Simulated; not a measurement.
# Doping Al2Pd (Fm-3m) with electrons and holes

How do λ and ρ of Al2Pd (Fm-3m) move with the band filling?

Method: DFT PBEsol, scalar-relativistic, plane waves, PAW; PAW set soft_1.

### 1. Set-up

The structure is cubic, space group Fm-3m (No. 225). The conventional cell has a = 5.899 Å, b = 5.899 Å, c = 5.899 Å, α = 90.00°, β = 90.00°, γ = 90.00°. Nearest to Al lie 4 Pd at 2.55 Å. Nearest to Pd lie 8 Al at 2.55 Å. Farther neighbours are not listed.

As a file:

```cif
data_structure
_symmetry_space_group_name_H-M 'Fm-3m'
_symmetry_Int_Tables_number 225
_cell_length_a 5.8991
_cell_length_b 5.8991
_cell_length_c 5.8991
_cell_angle_alpha 90.000
_cell_angle_beta 90.000
_cell_angle_gamma 90.000
_cell_volume 205.28
loop_
_atom_site_label
_atom_site_type_symbol
_atom_site_symmetry_multiplicity
_atom_site_Wyckoff_symbol
_atom_site_fract_x
_atom_site_fract_y
_atom_site_fract_z
_atom_site_occupancy
Al1 Al 8 c 0.25000 0.75000 0.75000 1
Pd1 Pd 4 a 0.00000 0.00000 0.00000 1
```

### 2. Relaxation

Lattice constant and positions set the bands and the force constants, so the cell is relaxed first.

File input.yaml:

```yaml
crystal:
  lattice:
    - [0.0, 2.9495355677, 2.9495355677]
    - [2.9495355677, 0.0, 2.9495355677]
    - [2.9495355677, 2.9495355677, 0.0]
  atoms:
    - { symbol: Al, position: [0.25, 0.25, 0.25] }
    - { symbol: Al, position: [0.75, 0.75, 0.75] }
    - { symbol: Pd, position: [0.0, 0.0, 0.0] }
kpoints:
  mp_grid: { grid: [8, 8, 8] }
hamiltonian:
  xc: pbesol
  pseudopotentials: { kind: paw, paw: { folder: soft_1 }, xc_functional: pbe }
scf:
  occupations: { method: gaussian, width: 0.1 }
output:
  forces: true
  stress: true
  eigenvalues: true
  write_density: true
  write_potential: true
  elf: true
  volumetric_format: npy
relax:
  adjacent_minimum: "off"
  f_tol: 0.005
  max_steps: 80
  cell: { stress_tol: 0.05 }
```

Launch:

```
dft run input.yaml --threads 4 --pin off --max-ram 12288MiB --backend cpu --events-out ev --progress --plain --runs-dir out
```

Numbers of over 12 decimals in the logs are rounded to 6 here.

Log:

```text
[the first part of the log is left out]
  E_paw        = -4657.699195  (= ΣΔE_a)
  E_vpaw       = -432.494569  (= ΣTr[D̂ρ^β])
  E_aug_tail   = 0.000219  (compensation charges beyond the density's cutoff)
  E_ewald      = -2153.465337
  E_core_change = 0.340803  (= ΣΔE_core)
  E_smearing   = -0.007953  (= −TS)
  E_closure    = -0.000000  (closes the sum)
  Σ components = -7957.636158   (vs F -7957.636158, Δ=0.00e0)
--- Forces (eV/Å), atoms counted from 1 ---
  atom   1  Al    -0.00000000    -0.00000000    -0.00000000
  atom   2  Al     0.00000000     0.00000000     0.00000000
  atom   3  Pd     0.00000000    -0.00000000    -0.00000000
  max |Σ_I F_I| component: 2.78e-17 eV/Å
--- Stress (GPa, compression-positive) ---
       -0.000096       0.000000       0.000000
        0.000000      -0.000096       0.000000
        0.000000       0.000000      -0.000096
  P = ⅓ Tr σ = -0.0001 GPa (-0.001 kbar)
--- Band table (eV; the first three rows and the last of 29) ---
  k-point 0: bands = ["-74.8479", "-40.5977", "-40.5977", "-40.5977", "0.8170", "5.5675", "5.5675", "5.5675", "6.6887", "6.6887", "13.6735", "14.4323", "14.4323", "14.4323", "15.0037", "15.0037"]
  k-point 1: bands = ["-74.8479", "-40.5980", "-40.5977", "-40.5977", "1.0252", "5.4588", "5.6268", "5.6268", "6.6715", "6.6715", "12.0354", "13.6401", "13.6401", "13.9960", "15.8935", "15.8935"]
  k-point 2: bands = ["-74.8479", "-40.5989", "-40.5979", "-40.5979", "1.6288", "5.1859", "5.7508", "5.7508", "6.6744", "6.6744", "9.6538", "12.7082", "12.7082", "14.3281", "15.4152", "15.4152"]
  k-point 28: bands = ["-74.8479", "-40.5993", "-40.5993", "-40.5986", "4.6503", "4.6503", "5.4944", "5.9748", "6.5908", "7.3148", "7.5589", "7.5589", "9.2415", "15.2865", "15.2865", "16.4362"]
--- Relaxed structure (3 steps of the walk, 3 accepted, 1 SCFs on fresh bases) ---
  F+E_penalty+E_count = -7957.63615800 eV   max|allowed force component| = 4.163e-17 eV/Å   (the final SCF, on the basis selected at the relaxed cell)
  cell:  # Å, volume = 51.0110 Å³
    - [0, 2.943593, 2.943593]
    - [2.943593, 0, 2.943593]
    - [2.943593, 2.943593, 0]
  atoms:
    - { symbol: Al, position: [0.25, 0.25, 0.25] }
    - { symbol: Al, position: [0.750000, 0.750000, 0.750000] }
    - { symbol: Pd, position: [0, 0, 0] }
```

Run time: 1.8 s. Hardware: 4 threads of Intel Xeon 6975P-C (Granite Rapids), shared host; peak memory 0.47 GiB; 5.4 s of CPU time.

The steps of the relaxation:

| step | energy less that of the first step (eV) | largest force component (eV/Å) | pressure (GPa) | volume (Å³) |
| --- | --- | --- | --- | --- |
| 1 | 0.0000 | 0.0000 | -0.71 | 51.32 |
| 2 | -0.0007 | 0.0000 | 0.08 | 50.98 |
| 3 | -0.0007 | 0.0000 | 0.00 | 51.01 |
| 4 | -0.0007 | 0.0000 | 0.00 | 51.01 |

The log counts 1 steps on a newly chosen plane-wave basis, not all of them marked here; energy and pressure can jump at such steps.

| conventional cell, symmetrised | before | after | change |
| --- | --- | --- | --- |
| a (Å) | 5.899 | 5.887 | -0.2 % |
| b (Å) | 5.899 | 5.887 | -0.2 % |
| c (Å) | 5.899 | 5.887 | -0.2 % |
| volume (Å³/atom) | 17.11 | 17.00 | -0.6 % |

Final coordinates:

```xyz
3
Lattice="0.0000 2.9436 2.9436 2.9436 0.0000 2.9436 2.9436 2.9436 0.0000" Properties=species:S:1:pos:R:3 pbc="T T T"
Al    1.4718    1.4718    1.4718
Al    4.4154    4.4154    4.4154
Pd    0.0000    0.0000    0.0000
```

This step gave:

* pressure: -9.60e-5 GPa
* volume per atom: 17.00 Å³/atom
* metallic on mesh: yes
* gap on the k-mesh: 0 eV

Valence density in the ac plane of a cell with a along [110], b along [-110] and c along [001] of the cube at fractional y = 0.000, with atoms of Al and Pd within 0.2 Å of it. It is the smooth field of the valence electrons, not physical close to the nuclei.

Values in e/Å³, 9 rows by 16 columns, each cell a mean:
```
 9  2  0  0  0  0  1  7  9  2  0  0  0  0  1  7
 1  0  0  0  0  0  0  1  1  0  0  0  0  0  0  1
 0  0  0  0  0  0  0  0  0  0  0  0  0  0  0  0
 0  0  0  0  0  0  0  0  0  0  0  0  0  0  0  0
 0  0  0  0  0  0  0  0  0  0  0  0  0  0  0  0
 0  0  0  0  0  0  0  0  0  0  0  0  0  0  0  0
 0  0  0  0  0  0  0  0  0  0  0  0  0  0  0  0
 2  1  0  0  0  0  0  1  2  1  0  0  0  0  0  1
12  3  0  0  0  0  1  9 12  3  0  0  0  0  1  9
```
Columns run along a (8.3 Å), rows up along c (5.9 Å), edges of the conventional cell, whose origin can differ from the input's. Atoms in or near the plane, at fractional coordinates: Al at (0.25, 0.25), Al at (0.75, 0.25), Al at (0.25, 0.75), Al at (0.75, 0.75), Pd at (0.00, 0.00), Pd at (0.50, 0.00).

ELF in the ac plane of a cell with a along [110], b along [-110] and c along [001] of the cube at fractional y = 0.000, with atoms of Al and Pd within 0.2 Å of it. It is the smooth field of the valence electrons, not physical close to the nuclei.

Ten even steps from '_' (0.02) to '@' (0.61), each cell a mean:
```
==**++++%%@@@@%%++++++==++**++##@@@@@@**++**++
****++##@@####@@##++******++**@@@@##%%@@**++**
++==**@@##::::##@@**++++==++%%@@==..==@@%%++++
==++%%%%::--==--%%##++====**@@**..++..**%%**==
==++**++..::..::****++====++**--..::__==##++==
::::==++==----==++==::::::--==++----==++++--::
__..::++##%%%%##++::______..--**%%%%%%**--..__
____..==##@@@@##==..______..--**%%@@%%**--____
____::==##@@@@##==::______..--**%%@@%%**--..__
....--++**##****++--..__..::==********++==::..
----++++::....::++++------==++==....::==++==--
==++####::----::####++====**%%==__++..==%%**==
==++##@@==::..==@@##======**@@##::::..%%@@**==
**++**@@%%====@@@@++++**++++##@@**--**@@##++++
++**++**@@@@@@@@**++********++%%@@@@@@%%++****
==++++++##@@@@##++**++====**++**@@@@@@**++**==
```
Columns run along a (8.3 Å), rows up along c (5.9 Å), edges of the conventional cell, whose origin can differ from the input's. Atoms in or near the plane, at fractional coordinates: Al at (0.25, 0.25), Al at (0.75, 0.25), Al at (0.25, 0.75), Al at (0.75, 0.75), Pd at (0.00, 0.00), Pd at (0.50, 0.00).

Electrostatic potential energy in the ac plane of a cell with a along [110], b along [-110] and c along [001] of the cube at fractional y = 0.000, with atoms of Al and Pd within 0.2 Å of it. With pseudopotentials it is smooth inside the atoms' cores, unlike the true potential.

Ten even steps from '_' (-44 eV) to '@' (14 eV), each cell a mean:
```
__..++%%@@%%%%@@%%++______--##@@@@%%@@@@##::__
::==##%%########%%##==::--**%%%%######%%%%++::
##%%%%##**####**##%%%%####%%%%####%%####%%%%##
@@@@@@####@@@@####@@@@@@@@@@%%**%%@@%%**%%@@@@
@@@@@@####@@@@**##@@@@@@@@@@%%**%%@@%%**%%@@@@
@@@@@@%%********%%@@@@@@@@@@@@##******##@@@@@@
@@@@@@@@%%##%%%%@@@@@@@@@@@@@@@@%%##%%@@@@@@@@
@@@@@@@@@@@@@@@@@@@@@@@@@@@@@@@@@@@@@@@@@@@@@@
@@@@@@@@@@%%%%@@@@@@@@@@@@@@@@@@@@%%@@@@@@@@@@
@@@@@@@@########@@@@@@@@@@@@@@%%##**##%%@@@@@@
@@@@@@%%**####**%%@@@@@@@@@@%%####%%####%%@@@@
@@@@@@####@@@@####@@@@@@@@@@%%**%%@@%%**%%@@@@
@@@@%%####@@@@**##@@@@@@@@@@%%**%%@@%%**%%@@@@
++**%%%%******##%%%%**++++##%%##******##%%##++
__::**%%%%##%%%%%%**::__..==%%%%%%##%%%%%%==..
____++%%@@@@@@@@%%==______::##@@@@@@@@@@##::__
```
Columns run along a (8.3 Å; values clipped at the 3rd and 97th percentile), rows up along c (5.9 Å), edges of the conventional cell, whose origin can differ from the input's. Atoms in or near the plane, at fractional coordinates: Al at (0.25, 0.25), Al at (0.75, 0.25), Al at (0.25, 0.75), Al at (0.75, 0.75), Pd at (0.00, 0.00), Pd at (0.50, 0.00).

The largest force is now zero by symmetry and the largest stress component 9.6e-5 GPa, small enough for phonons.

(Continued in part 2 of 5.)

[Logs are printed without paths, hosts, clocks, repeated set-up lines and the standing remarks that a program may print on its own settings, such as how far it seeks lower states.]

[Hosts, paths, dates, database ids (printed as entryN), source tags and the programs' standing remarks are cut or masked in the printed files.]
